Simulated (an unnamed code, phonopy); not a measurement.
Computed results, one entry a study.

```cif
data_yc
_symmetry_space_group_name_H-M 'Fm-3m'
_symmetry_Int_Tables_number 225
_cell_length_a 5.0328
_cell_length_b 5.0328
_cell_length_c 5.0328
_cell_angle_alpha 90.000
_cell_angle_beta 90.000
_cell_angle_gamma 90.000
_cell_volume 127.47
loop_
_atom_site_label
_atom_site_type_symbol
_atom_site_symmetry_multiplicity
_atom_site_Wyckoff_symbol
_atom_site_fract_x
_atom_site_fract_y
_atom_site_fract_z
_atom_site_occupancy
Y1 Y 4 a 0.00000 0.00000 0.00000 1
C1 C 4 b 0.50000 0.00000 0.00000 1
_calc_subject 'YC (hypothetical, Fm-3m): a volume series of phonon spectra'
_calc_method 'DFT PBEsol, scalar-relativistic, plane waves, PAW'
_calc_program 'unnamed code and phonopy 4.10.0'
_calc_settings_of_one_run 'cutoff 420 eV, 16×16×16 k-mesh, Methfessel-Paxton occupations, smearing width 0.15 eV, 4×4×4 q-mesh'
_calc_cost '14 runs, 24 min in all on 4 threads of Arm Neoverse V2, shared host (the runs of this entry)'
_calc_notes 'The structure was built from a prototype and need not be the compound’s stable phase. The fit leaves out the electrons’ free energy, which adds to C_P and to the expansion of a metal at high temperature.'
_calc_volume_expansion_coefficient_at_300_k '22.4 1e-6/K'
_calc_isothermal_bulk_modulus_at_300_k '125.8 GPa'
_calc_c_p_at_300_k '22.17 J/mol-atom/K'
_calc_grueneisen_parameter_at_300_k '1.241'
_calc_mean_mode_grueneisen_parameter_at_300_k '1.19'
```

[Logs are printed without paths, hosts, clocks, repeated set-up lines and the standing remarks that a program may print on its own settings, such as how far it seeks lower states.]

[Hosts, paths, dates, database ids (printed as entryN), source tags and the programs' standing remarks are cut or masked in the printed files.]

[A step with changed settings may run another functional than the one named; its input shows which.]
